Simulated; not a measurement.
# Offsets and T(E) for LiH/LiF, part 4 of 5

Aim: the band alignment of LiH/LiF and what a thin layer of the second crystal passes. The lead is LiH rock salt(001) and the layer set into it LiF rock salt(001), on a common net of side 2.878 Å (+1.5 % and +0.0 % against typed lattice constants near PBE's). Layer spacings come from each crystal relaxed along the normal on that net, and the joins take the mean spacing. The first steps treat the bulk crystals alone. r2SCAN has lattice constants of its own, so the true strain differs.

r2SCAN DFT, plane waves, PAW files (the session's first sound run).

So far. Step 9 (Transmission through the layer, stack LiH 9 / LiF 8 …): At the listed wavevectors the lead's channels close after +0.12 eV and open again at +3.63 eV (grid energies). At +3.83 eV, 0.2 eV over the upper of these grid energies, the mean transmission is 2.2e-17, and at -0.08 eV it is 3.6e-14. In the worse lead the potential repeats within 1.2 meV, which the program lets pass.

The structure was built from a prototype and need not be the compound's stable phase.

### Step 11. Band offsets

This step: Band offsets by the line-up of averaged potentials, r2SCAN DFT, plane waves, PAW files.

The middles of both crystals in the thickest stack are taken as bulk-like. The averaged potential there ties each bulk run's band edges to one scale.

Input file align.yaml:

```yaml
offset:
  left: { bulk: { run: LiH.run }, window: [6.471, 10.457], period: 1.9929 }
  right: { bulk: { run: LiF.run }, window: [23.346, 27.285], period: 1.9695 }
  interface: { run: b8.run, axis: 3 }
```

On the command line:

```bash
dft align-bands align.yaml -- --threads 4 --pin off
```

Numbers of over 12 decimals in the logs are rounded to 6 here.

The log of the run:

```text
valence offset -4.073 eV, conduction offset +2.525 eV (right less left)
  left: levels by r2scan on the potential of r2scan; from 6.47 to 10.46 Å its average varies by 0.0009 eV and climbs by +0.0006; the bulk's density to 0.00 %
  right: levels by r2scan on the potential of r2scan; from 23.35 to 27.29 Å its average varies by 0.0002 eV and climbs by +0.0000; the bulk's density to 0.00 %
  line-up -2.6026 eV
```

Elapsed: 0.1 s, on 4 threads of Intel Xeon Platinum 8259CL at 2.50GHz (Skylake/Cascade Lake), shared host.

This step gave:

* valence-band offset: -4.073 eV
* conduction-band offset: 2.525 eV
* line-up of the mean potentials: -2.603 eV
* climb of the potential across the left window: 5.73e-4 eV
* climb of the potential across the right window: 3.25e-5 eV

The valence offset is -4.07 eV. Inside the windows the averaged potential varies by 9.0e-4 eV at most, within the program's limit of 0.03 eV. By hand: the valence edge lies +0.136 eV from the mean potential in the first crystal and -1.335 eV in the second, and the means differ by -2.603 eV across the join, so the offset is (-1.335) − (+0.136) + (-2.603) = -4.073 eV.

### Step 12. The alignment as a diagram

This step: Band alignment, r2SCAN DFT, plane waves, PAW files.

No new run: the edges on one scale.

The band alignment (eV, zero at the valence edge of the left side):

|  | conduction bottom | valence top |
| --- | --- | --- |
| LiH (r2SCAN) | 3.44 | 0.00 |
| LiF (r2SCAN) | 5.97 | -4.07 |

### Step 13. Relaxation

This step: r2SCAN DFT, plane waves, PAW files.

The stack is relaxed at a fixed cell, since the spacings at the joins were only estimated. The total length stays as laid. The atoms in the middle of the lead are held.

Input file input.yaml:

```yaml
crystal:
  lattice:
    - [2.878, 0.0, 0.0]
    - [0.0, 2.878, 0.0]
    - [1.439, 1.439, 33.6920124953]
  atoms:
    - { symbol: H, position: [0.0, 0.0, 0.0] }
    - { symbol: Li, position: [0.5, 0.5, 0.0] }
    - { symbol: H, position: [0.4704251879, 0.4704251879, 0.0591496242] }
    - { symbol: Li, position: [-0.0295748121, -0.0295748121, 0.0591496242] }
    - { symbol: H, position: [-0.0591496242, -0.0591496242, 0.1182992485] }
    - { symbol: Li, position: [0.4408503758, 0.4408503758, 0.1182992485] }
    - { symbol: H, position: [0.4112755636, 0.4112755636, 0.1774488727] }
    - { symbol: Li, position: [-0.0887244364, -0.0887244364, 0.1774488727] }
    - { symbol: H, position: [-0.1182992485, -0.1182992485, 0.2365984969] }
    - { symbol: Li, position: [0.3817007515, 0.3817007515, 0.2365984969] }
    - { symbol: H, position: [0.3521259394, 0.3521259394, 0.2957481212] }
    - { symbol: Li, position: [-0.1478740606, -0.1478740606, 0.2957481212] }
    - { symbol: H, position: [-0.1774488727, -0.1774488727, 0.3548977454] }
    - { symbol: Li, position: [0.3225511273, 0.3225511273, 0.3548977454] }
    - { symbol: H, position: [0.2929763152, 0.2929763152, 0.4140473697] }
    - { symbol: Li, position: [-0.2070236848, -0.2070236848, 0.4140473697] }
    - { symbol: H, position: [-0.2365984969, -0.2365984969, 0.4731969939] }
    - { symbol: Li, position: [0.2634015031, 0.2634015031, 0.4731969939] }
    - { symbol: F, position: [0.2339999288, 0.2339999288, 0.5320001424] }
    - { symbol: Li, position: [-0.2660000712, -0.2660000712, 0.5320001424] }
    - { symbol: F, position: [-0.2952284076, -0.2952284076, 0.5904568151] }
    - { symbol: Li, position: [0.2047715924, 0.2047715924, 0.5904568151] }
    - { symbol: F, position: [0.1755432561, 0.1755432561, 0.6489134878] }
    - { symbol: Li, position: [-0.3244567439, -0.3244567439, 0.6489134878] }
    - { symbol: F, position: [-0.3536850803, -0.3536850803, 0.7073701606] }
    - { symbol: Li, position: [0.1463149197, 0.1463149197, 0.7073701606] }
    - { symbol: F, position: [0.1170865833, 0.1170865833, 0.7658268333] }
    - { symbol: Li, position: [-0.3829134167, -0.3829134167, 0.7658268333] }
    - { symbol: F, position: [-0.412141753, -0.412141753, 0.824283506] }
    - { symbol: Li, position: [0.087858247, 0.087858247, 0.824283506] }
    - { symbol: F, position: [0.0586299106, 0.0586299106, 0.8827401788] }
    - { symbol: Li, position: [-0.4413700894, -0.4413700894, 0.8827401788] }
    - { symbol: F, position: [-0.4705984258, -0.4705984258, 0.9411968515] }
    - { symbol: Li, position: [0.0294015742, 0.0294015742, 0.9411968515] }
kpoints:
  mp_grid: { grid: [8, 8, 1] }
scf:
  occupations: { method: fixed }
  max_iter: 120
hamiltonian:
  xc: r2scan
relax:
  f_tol: 0.03
  max_steps: 40
  constraints: [{ sites: [2, 3, 4, 5, 6, 7, 8, 9, 10, 11, 12, 13, 14, 15] }]
output:
  forces: true
```

On the command line:

```bash
dft run input.yaml --threads 4 --pin off --max-ram 10240MiB --backend cpu --events-out ev --progress --plain --runs-dir out
```

The log of the run:

```text
[...]
Crystal: 34 atoms, lattice volume = 279.067 Å³
Basis set: ecut = 500 eV, 7175 PW (Γ), exchange–correlation on 96×96×1000 points (64 copies of the dense FFT grid, shifted against one another)
Bands: 92, of which v1, the nominal top of the filled ones, is band 58 counted from 1 (57 counted from 0)
Symmetry: 4 space group operations
k-points: 21 of 64
[...]
SCF iter   1: F=—  HF=-10143.979337 eV  |F-HF|=—  |Δ(HF+E_count)|=         —  Δρ=5.76e-3  dr2=1.03e-1  dr2_τ=2.78e-1  ethr=1.77e-3  ⟨swp⟩=5.0  Hψ=6396  notcnv=0  defer=644
[...]
SCF iter   6: F=-10144.644879 eV  HF=-10144.644878 eV  |F-HF|=2.12e-7  |Δ(HF+E_count)|=   6.83e-6  Δρ=2.50e-5  dr2=1.52e-6  dr2_τ=7.96e-8  ethr=1.75e-8  ⟨swp⟩=3.0  Hψ=3808  notcnv=0
SCF 1 converged in 6 iterations: F = -10144.644879 eV  dr2 = 1.52e-6
[...]
relax step   1: F+E_penalty+E_count = -10144.64487859 eV  Δ(F+E_penalty+E_count) = +0.000e0 eV  max|allowed force component| = 7.785e-2 eV/Å  Δτ_max = 0.0000 Å  (6 SCF iters, dr2 threshold 2.25e-5 eV, accepted)
[...]
SCF iter   6: F=-10144.644483 eV  HF=-10144.644483 eV  |F-HF|=1.12e-8  |Δ(HF+E_count)|=   1.98e-7  Δρ=3.75e-6  dr2=4.24e-8  dr2_τ=1.47e-9  ethr=8.62e-11  ⟨swp⟩=2.3  Hψ=4962  notcnv=0
SCF 2 converged in 6 iterations: F = -10144.644483 eV  dr2 = 4.24e-8
relax step   2: F+E_penalty+E_count = -10144.64448280 eV  Δ(F+E_penalty+E_count) = +3.958e-4 eV  max|allowed force component| = 8.618e-2 eV/Å  Δτ_max = 0.0330 Å  (6 SCF iters, rejected (line search))
SCF iter   1: F=—  HF=-10144.646753 eV  |F-HF|=—  |Δ(HF+E_count)|=         —  Δρ=7.38e-4  dr2=1.87e-3  dr2_τ=5.72e-4  ethr=2.98e-5  ⟨swp⟩=3.0  Hψ=2108  notcnv=0  defer=199
[...]
SCF iter   6: F=-10144.646317 eV  HF=-10144.646317 eV  |F-HF|=6.49e-10  |Δ(HF+E_count)|=   2.91e-8  Δρ=1.87e-6  dr2=1.02e-8  dr2_τ=3.94e-10  ethr=8.62e-11  ⟨swp⟩=3.4  Hψ=3875  notcnv=0
SCF 3 converged in 6 iterations: F = -10144.646317 eV  dr2 = 1.02e-8
[...]
relax step   3: F+E_penalty+E_count = -10144.64631695 eV  Δ(F+E_penalty+E_count) = -1.438e-3 eV  max|allowed force component| = 1.331e-2 eV/Å  Δτ_max = 0.0165 Å  (6 SCF iters, accepted)
[...]
SCF iter   2: F=-10144.646317 eV  HF=-10144.646317 eV  |F-HF|=5.86e-10  |Δ(HF+E_count)|=   1.21e-9  Δρ=1.11e-6  dr2=3.39e-9  dr2_τ=1.23e-10  ethr=8.80e-12  ⟨swp⟩=2.1  Hψ=3241  notcnv=0
SCF 4 converged in 2 iterations: F = -10144.646317 eV  dr2 = 3.39e-9
SCF converged after 2 iterations
Free energy (F): -10144.646317 eV
[...]
Internal energy: -10144.646317 eV  (E = F + TS)
E sigma→0 (E₀):  -10144.646317 eV
Fermi energy:    2.185843 eV
[...]
--- Forces (eV/Å), atoms counted from 1 ---
  atom   1  H      0.00000106     0.00000106     0.00863016
  atom   2  Li    -0.00000123    -0.00000123    -0.00595514
  atom   3  H      0.00000154     0.00000154     0.00042354
  atom   4  Li     0.00000107     0.00000107     0.00828076
  atom   5  H      0.00000035     0.00000035    -0.00037999
  atom   6  Li     0.00000268     0.00000268    -0.00153653
  atom   7  H      0.00000038     0.00000038    -0.00018914
  atom   8  Li     0.00000287     0.00000287    -0.00064682
  atom   9  H     -0.00000000    -0.00000000     0.00000000
  atom  10  Li    -0.00000000     0.00000000     0.00000000
  atom  11  H     -0.00000038    -0.00000038     0.00018914
  atom  12  Li    -0.00000287    -0.00000287     0.00064682
  atom  13  H     -0.00000035    -0.00000035     0.00037999
  atom  14  Li    -0.00000268    -0.00000268     0.00153653
  atom  15  H     -0.00000154    -0.00000154    -0.00042354
  atom  16  Li    -0.00000107    -0.00000107    -0.00828076
  atom  17  H     -0.00000106    -0.00000106    -0.00863016
  atom  18  Li     0.00000123     0.00000123     0.00595514
  atom  19  F     -0.00000562    -0.00000562     0.01329369
  atom  20  Li     0.00000267     0.00000267    -0.00664833
  atom  21  F      0.00000032     0.00000032     0.00062095
  atom  22  Li     0.00000001     0.00000001    -0.00122204
  atom  23  F      0.00000448     0.00000448    -0.00056010
  atom  24  Li    -0.00000337    -0.00000337     0.00062444
  atom  25  F      0.00000300     0.00000300     0.00043165
  atom  26  Li    -0.00000186    -0.00000186    -0.00018820
  atom  27  F     -0.00000300    -0.00000300    -0.00043165
  atom  28  Li     0.00000186     0.00000186     0.00018820
  atom  29  F     -0.00000448    -0.00000448     0.00056010
  atom  30  Li     0.00000337     0.00000337    -0.00062444
  atom  31  F     -0.00000032    -0.00000032    -0.00062095
  atom  32  Li    -0.00000001    -0.00000001     0.00122204
  atom  33  F      0.00000562     0.00000562    -0.01329369
  atom  34  Li    -0.00000267    -0.00000267     0.00664833
  max |Σ_I F_I| component: 2.96e-21 eV/Å
--- Relaxed structure (3 steps of the walk, 2 accepted, 0 SCFs on fresh bases) ---
  F+E_penalty+E_count = -10144.64631695 eV   max|allowed force component| = 1.331e-2 eV/Å
  atoms:
    - { symbol: H, position: [-0.000244686, -0.000244686, 0.000490436] }
    - { symbol: Li, position: [0.499928, 0.499928, 0.000144653] }
    - { symbol: H, position: [0.470425, 0.470425, 0.059150] }
    - { symbol: Li, position: [-0.029575, -0.029575, 0.059150] }
    - { symbol: H, position: [-0.059150, -0.059150, 0.118299] }
    - { symbol: Li, position: [0.440850, 0.440850, 0.118299] }
    - { symbol: H, position: [0.411276, 0.411276, 0.177449] }
    - { symbol: Li, position: [-0.088724, -0.088724, 0.177449] }
    - { symbol: H, position: [-0.118299, -0.118299, 0.236598] }
    - { symbol: Li, position: [0.381701, 0.381701, 0.236598] }
    - { symbol: H, position: [0.352126, 0.352126, 0.295748] }
    - { symbol: Li, position: [-0.147874, -0.147874, 0.295748] }
    - { symbol: H, position: [-0.177449, -0.177449, 0.354898] }
    - { symbol: Li, position: [0.322551, 0.322551, 0.354898] }
    - { symbol: H, position: [0.292976, 0.292976, 0.414047] }
    - { symbol: Li, position: [-0.207024, -0.207024, 0.414047] }
    - { symbol: H, position: [-0.236354, -0.236354, 0.472707] }
    - { symbol: Li, position: [0.263473, 0.263473, 0.473052] }
    - { symbol: F, position: [0.233981, 0.233981, 0.532035] }
    - { symbol: Li, position: [-0.266073, -0.266073, 0.532144] }
    - { symbol: F, position: [-0.295262, -0.295262, 0.590524] }
    - { symbol: Li, position: [0.204741, 0.204741, 0.590518] }
    - { symbol: F, position: [0.175525, 0.175525, 0.648952] }
    - { symbol: Li, position: [-0.324474, -0.324474, 0.648950] }
    - { symbol: F, position: [-0.353690, -0.353690, 0.707382] }
    - { symbol: Li, position: [0.146309, 0.146309, 0.707384] }
    - { symbol: F, position: [0.117092, 0.117092, 0.765815] }
    - { symbol: Li, position: [-0.382907, -0.382907, 0.765813] }
    - { symbol: F, position: [-0.412124, -0.412124, 0.824245] }
    - { symbol: Li, position: [0.087876, 0.087876, 0.824247] }
    - { symbol: F, position: [0.058664, 0.058664, 0.882673] }
    - { symbol: Li, position: [-0.441339, -0.441339, 0.882679] }
    - { symbol: F, position: [-0.470579, -0.470579, 0.941162] }
    - { symbol: Li, position: [0.029475, 0.029475, 0.941053] }
```

It took 40 s on 4 threads; peak memory 1.8 GiB; 2.6 min of CPU time.

Relaxation path:

| step | energy less that of the first step (eV) | largest force component (eV/Å) |
| --- | --- | --- |
| 1 | 0.0000 | 0.0779 |
| 2 | 0.0004 | 0.0862 |
| 3 | -0.0014 | 0.0133 |

Relaxation step 2 was tried and not accepted.

The atoms that moved most (Å):

| atom | dx | dy | dz | length |
| --- | --- | --- | --- | --- |
| H17 | 0.000 | 0.000 | -0.017 | 0.017 |
| H1 | 0.000 | 0.000 | 0.017 | 0.017 |

This step gave:

* free energy: -10144.6463 eV
* Fermi energy: 2.186 eV

The largest force component on a free atom ends at 0.013 eV/Å.

### Step 14. T(E) with relaxed joins, stack LiH 9 / LiF 8, barrier thickness 15.77 Å

This step: r2SCAN DFT, plane waves, PAW files; ballistic transmission by layer matching, the first crystal as both leads.

T(E) again on the relaxed positions.

Input file input.yaml:

```yaml
crystal:
  lattice:
    - [2.878, 0.0, 0.0]
    - [0.0, 2.878, 0.0]
    - [1.439, 1.439, 33.6920124953]
  atoms:
    - { symbol: H, position: [-0.0002446857, -0.0002446857, 0.0004904365] }
    - { symbol: Li, position: [0.4999281474, 0.4999281474, 0.0001446534] }
    - { symbol: H, position: [0.4704251879, 0.4704251879, 0.0591496242] }
    - { symbol: Li, position: [-0.0295748121, -0.0295748121, 0.0591496242] }
    - { symbol: H, position: [-0.0591496243, -0.0591496243, 0.1182992485] }
    - { symbol: Li, position: [0.4408503757, 0.4408503757, 0.1182992485] }
    - { symbol: H, position: [0.4112755636, 0.4112755636, 0.1774488727] }
    - { symbol: Li, position: [-0.0887244364, -0.0887244364, 0.1774488727] }
    - { symbol: H, position: [-0.1182992485, -0.1182992485, 0.2365984969] }
    - { symbol: Li, position: [0.3817007515, 0.3817007515, 0.2365984969] }
    - { symbol: H, position: [0.3521259394, 0.3521259394, 0.2957481212] }
    - { symbol: Li, position: [-0.1478740606, -0.1478740606, 0.2957481212] }
    - { symbol: H, position: [-0.1774488727, -0.1774488727, 0.3548977454] }
    - { symbol: Li, position: [0.3225511273, 0.3225511273, 0.3548977454] }
    - { symbol: H, position: [0.2929763151, 0.2929763151, 0.4140473697] }
    - { symbol: Li, position: [-0.2070236849, -0.2070236849, 0.4140473697] }
    - { symbol: H, position: [-0.2363538112, -0.2363538112, 0.4727065574] }
    - { symbol: Li, position: [0.2634733557, 0.2634733557, 0.4730523404] }
    - { symbol: F, position: [0.2339807085, 0.2339807085, 0.5320353406] }
    - { symbol: Li, position: [-0.2660732365, -0.2660732365, 0.5321440984] }
    - { symbol: F, position: [-0.2952620912, -0.2952620912, 0.5905241938] }
    - { symbol: Li, position: [0.2047408462, 0.2047408462, 0.5905182982] }
    - { symbol: F, position: [0.175525361, 0.175525361, 0.6489522174] }
    - { symbol: Li, position: [-0.3244741562, -0.3244741562, 0.648950415] }
    - { symbol: F, position: [-0.3536900317, -0.3536900317, 0.7073819215] }
    - { symbol: Li, position: [0.1463087531, 0.1463087531, 0.7073838326] }
    - { symbol: F, position: [0.1170915348, 0.1170915348, 0.7658150724] }
    - { symbol: Li, position: [-0.38290725, -0.38290725, 0.7658131612] }
    - { symbol: F, position: [-0.4121238579, -0.4121238579, 0.8242447765] }
    - { symbol: Li, position: [0.0878756593, 0.0878756593, 0.8242465789] }
    - { symbol: F, position: [0.0586635943, 0.0586635943, 0.8826728001] }
    - { symbol: Li, position: [-0.4413393432, -0.4413393432, 0.8826786956] }
    - { symbol: F, position: [-0.4705792055, -0.4705792055, 0.9411616533] }
    - { symbol: Li, position: [0.0294747395, 0.0294747395, 0.9410528954] }
kpoints:
  mp_grid: { grid: [8, 8, 1] }
scf:
  occupations: { method: fixed }
  max_iter: 120
hamiltonian:
  xc: r2scan
output:
  eigenvalues: true
  dos: null
  transmission:
    leads: [[8, 10]]
    kpoints: [[0.0, 0.0], [0.5, 0.5]]
    e_range: [-1.5, 5.4]
    de: 0.09
  write_potential: true
  write_density: true
  volumetric_format: npy
checkpoint:
  write: relaxed.run
  compress: false
  write_wavefunctions: false
```

The log of the run:

```text
Warning: the atoms were moved onto the symmetric positions of the space group found under crystal.symmetry.tolerance 1.0e-5 (fractional; no operation is sought that the atoms, as they stand in a round, miss by more than twice it, and no atom is moved by as much as it), and the run uses the moved positions. Before a round's move an operation carried an atom to 1.32e-5 Å from where it should land, the largest such dist [...]
[...]
Crystal: 34 atoms, lattice volume = 279.067 Å³
Basis set: ecut = 500 eV, 7175 PW (Γ), exchange–correlation on 96×96×1000 points (64 copies of the dense FFT grid, shifted against one another)
Bands: 92, of which v1, the nominal top of the filled ones, is band 58 counted from 1 (57 counted from 0)
Symmetry: 4 space group operations
k-points: 21 of 64
[...]
SCF iter   1: F=—  HF=-10143.982741 eV  |F-HF|=—  |Δ(HF+E_count)|=         —  Δρ=5.74e-3  dr2=1.05e-1  dr2_τ=2.78e-1  ethr=1.77e-3  ⟨swp⟩=4.5  Hψ=6712  notcnv=0  defer=643
[...]
SCF iter   8: F=-10144.646317 eV  HF=-10144.646317 eV  |F-HF|=8.97e-9  |Δ(HF+E_count)|=   6.30e-8  Δρ=3.16e-6  dr2=3.18e-8  dr2_τ=6.70e-10  ethr=8.62e-11  ⟨swp⟩=16.2  Hψ=14038  notcnv=0
SCF 1 converged in 8 iterations: F = -10144.646317 eV  dr2 = 3.18e-8
[...]
transmission: 11 of 92 steps passed
transmission: 19 of 92 steps passed
[...]
transmission: 92 of 92 steps passed
SCF converged after 8 iterations
Free energy (F): -10144.646317 eV
[...]
Internal energy: -10144.646317 eV  (E = F + TS)
E sigma→0 (E₀):  -10144.646317 eV
Fermi energy:    2.185877 eV
[...]
--- Band table (eV; the first three rows and the last of 21) ---
  k-point 0: bands = [... 54 lower, -0.5677, 0.3005, 1.2169, 2.0180, 6.4290, 7.3353, 8.4177, 8.4587, ... 30 higher]
  k-point 1: bands = [... 54 lower, -0.4533, 0.3780, 1.2390, 1.9677, 6.6985, 7.5338, 8.5818, 8.6950, ... 30 higher]
  k-point 2: bands = [... 54 lower, -0.1902, 0.4987, 1.1590, 1.6571, 7.4655, 7.9681, 8.5163, 8.9765, ... 30 higher]
  k-point 20: bands = [... 54 lower, 2.1304, 2.1319, 2.1858, 2.1859, 5.9096, 5.9096, 6.2005, 6.2005, ... 30 higher]
--- Transmission ---
  basis      : 89 plane waves across, 46 finite elements along
  points     : 2, as listed
[...]
channels       : 0.000000e0 a spin
[...]
slowest decay  : 0.1916 /Å at (0.0000, 0.0000)
  junction   : crystal 0 to crystal 0, 8.27 to 39.97 Å
    transmission   : 0.000000e0 a spin
[...]
```

The job ended after 25 s (4 threads; peak memory 1.9 GiB; 97 s of CPU time).

Numbers from this step:

* potential step in the lower lead: 1 meV

One spin. The transmission, mean over the listed wavevectors by energy, zero at the highest filled level on the SCF mesh:

| energy (eV) | transmission, mean over the listed wavevectors |
| --- | --- |
| -1.5000 | 1.2e-13 |
| -1.2300 | 3.5e-14 |
| -0.9600 | 1.4e-14 |
| -0.7800 | 9.2e-15 |
| -0.5100 | 6.5e-15 |
| -0.2400 | 5.3e-15 |
| 0.0300 | 3.1e-15 |
| 0.2100 | 0 |
| 0.4800 | 0 |
| 0.7500 | 0 |
| 1.0200 | 0 |
| 1.2900 | 0 |
| 1.4700 | 0 |
| 1.7400 | 0 |
| 2.0100 | 0 |
| 2.2800 | 0 |
| 2.4600 | 0 |
| 2.7300 | 0 |
| 3.0000 | 0 |
| 3.2700 | 0 |
| 3.5400 | 0 |
| 3.7200 | 1.3e-17 |
| 3.9900 | 4.4e-10 |
| 4.2600 | 4.7e-9 |
| 4.5300 | 2.3e-8 |
| 4.7100 | 6.5e-8 |
| 4.9800 | 3.2e-7 |
| 5.2500 | 1.8e-6 |

At the listed wavevectors the lead's channels close after +0.12 eV and open again at +3.63 eV (grid energies). At +3.83 eV, 0.2 eV over the upper of these grid energies, the mean transmission is 2.2e-17, and at -0.08 eV it is 2.2e-14. In the worse lead the potential repeats within 1 meV, which the program lets pass.

### Step 15. Band offsets on the relaxed joins

This step: Band offsets by the line-up of averaged potentials, r2SCAN DFT, plane waves, PAW files.

The spacings at the joins set the interface dipole, so the alignment is repeated on the relaxed stack.

Input file align.yaml:

```yaml
offset:
  left: { bulk: { run: LiH.run }, window: [6.471, 10.457], period: 1.9929 }
  right: { bulk: { run: LiF.run }, window: [23.346, 27.285], period: 1.9695 }
  interface: { run: relaxed.run, axis: 3 }
```

On the command line:

```bash
dft align-bands align.yaml -- --threads 4 --pin off
```

The log of the run:

```text
valence offset -4.175 eV, conduction offset +2.423 eV (right less left)
[...]
line-up -2.7045 eV
```

It took 0.1 s on 4 threads.

Numbers from this step:

| Quantity | Value |
| --- | --- |
| valence-band offset | -4.175 eV |
| conduction-band offset | 2.423 eV |
| line-up of the mean potentials | -2.704 eV |
| climb of the potential across the left window | 5.02e-4 eV |
| climb of the potential across the right window | 5.42e-5 eV |

The valence offset is -4.18 eV. Inside the windows the averaged potential varies by 0.005 eV at most, within the program's limit of 0.03 eV. By hand: the valence edge lies +0.136 eV from the mean potential in the first crystal and -1.335 eV in the second, and the means differ by -2.704 eV across the join, so the offset is (-1.335) − (+0.136) + (-2.704) = -4.175 eV.

(Continued in part 5 of 5.)

[Logs are printed without paths, hosts, clocks, repeated set-up lines and the standing remarks that a program may print on its own settings, such as how far it seeks lower states.]

[Hosts, paths, dates, database ids (printed as entryN), source tags and the programs' standing remarks are cut or masked in the printed files.]
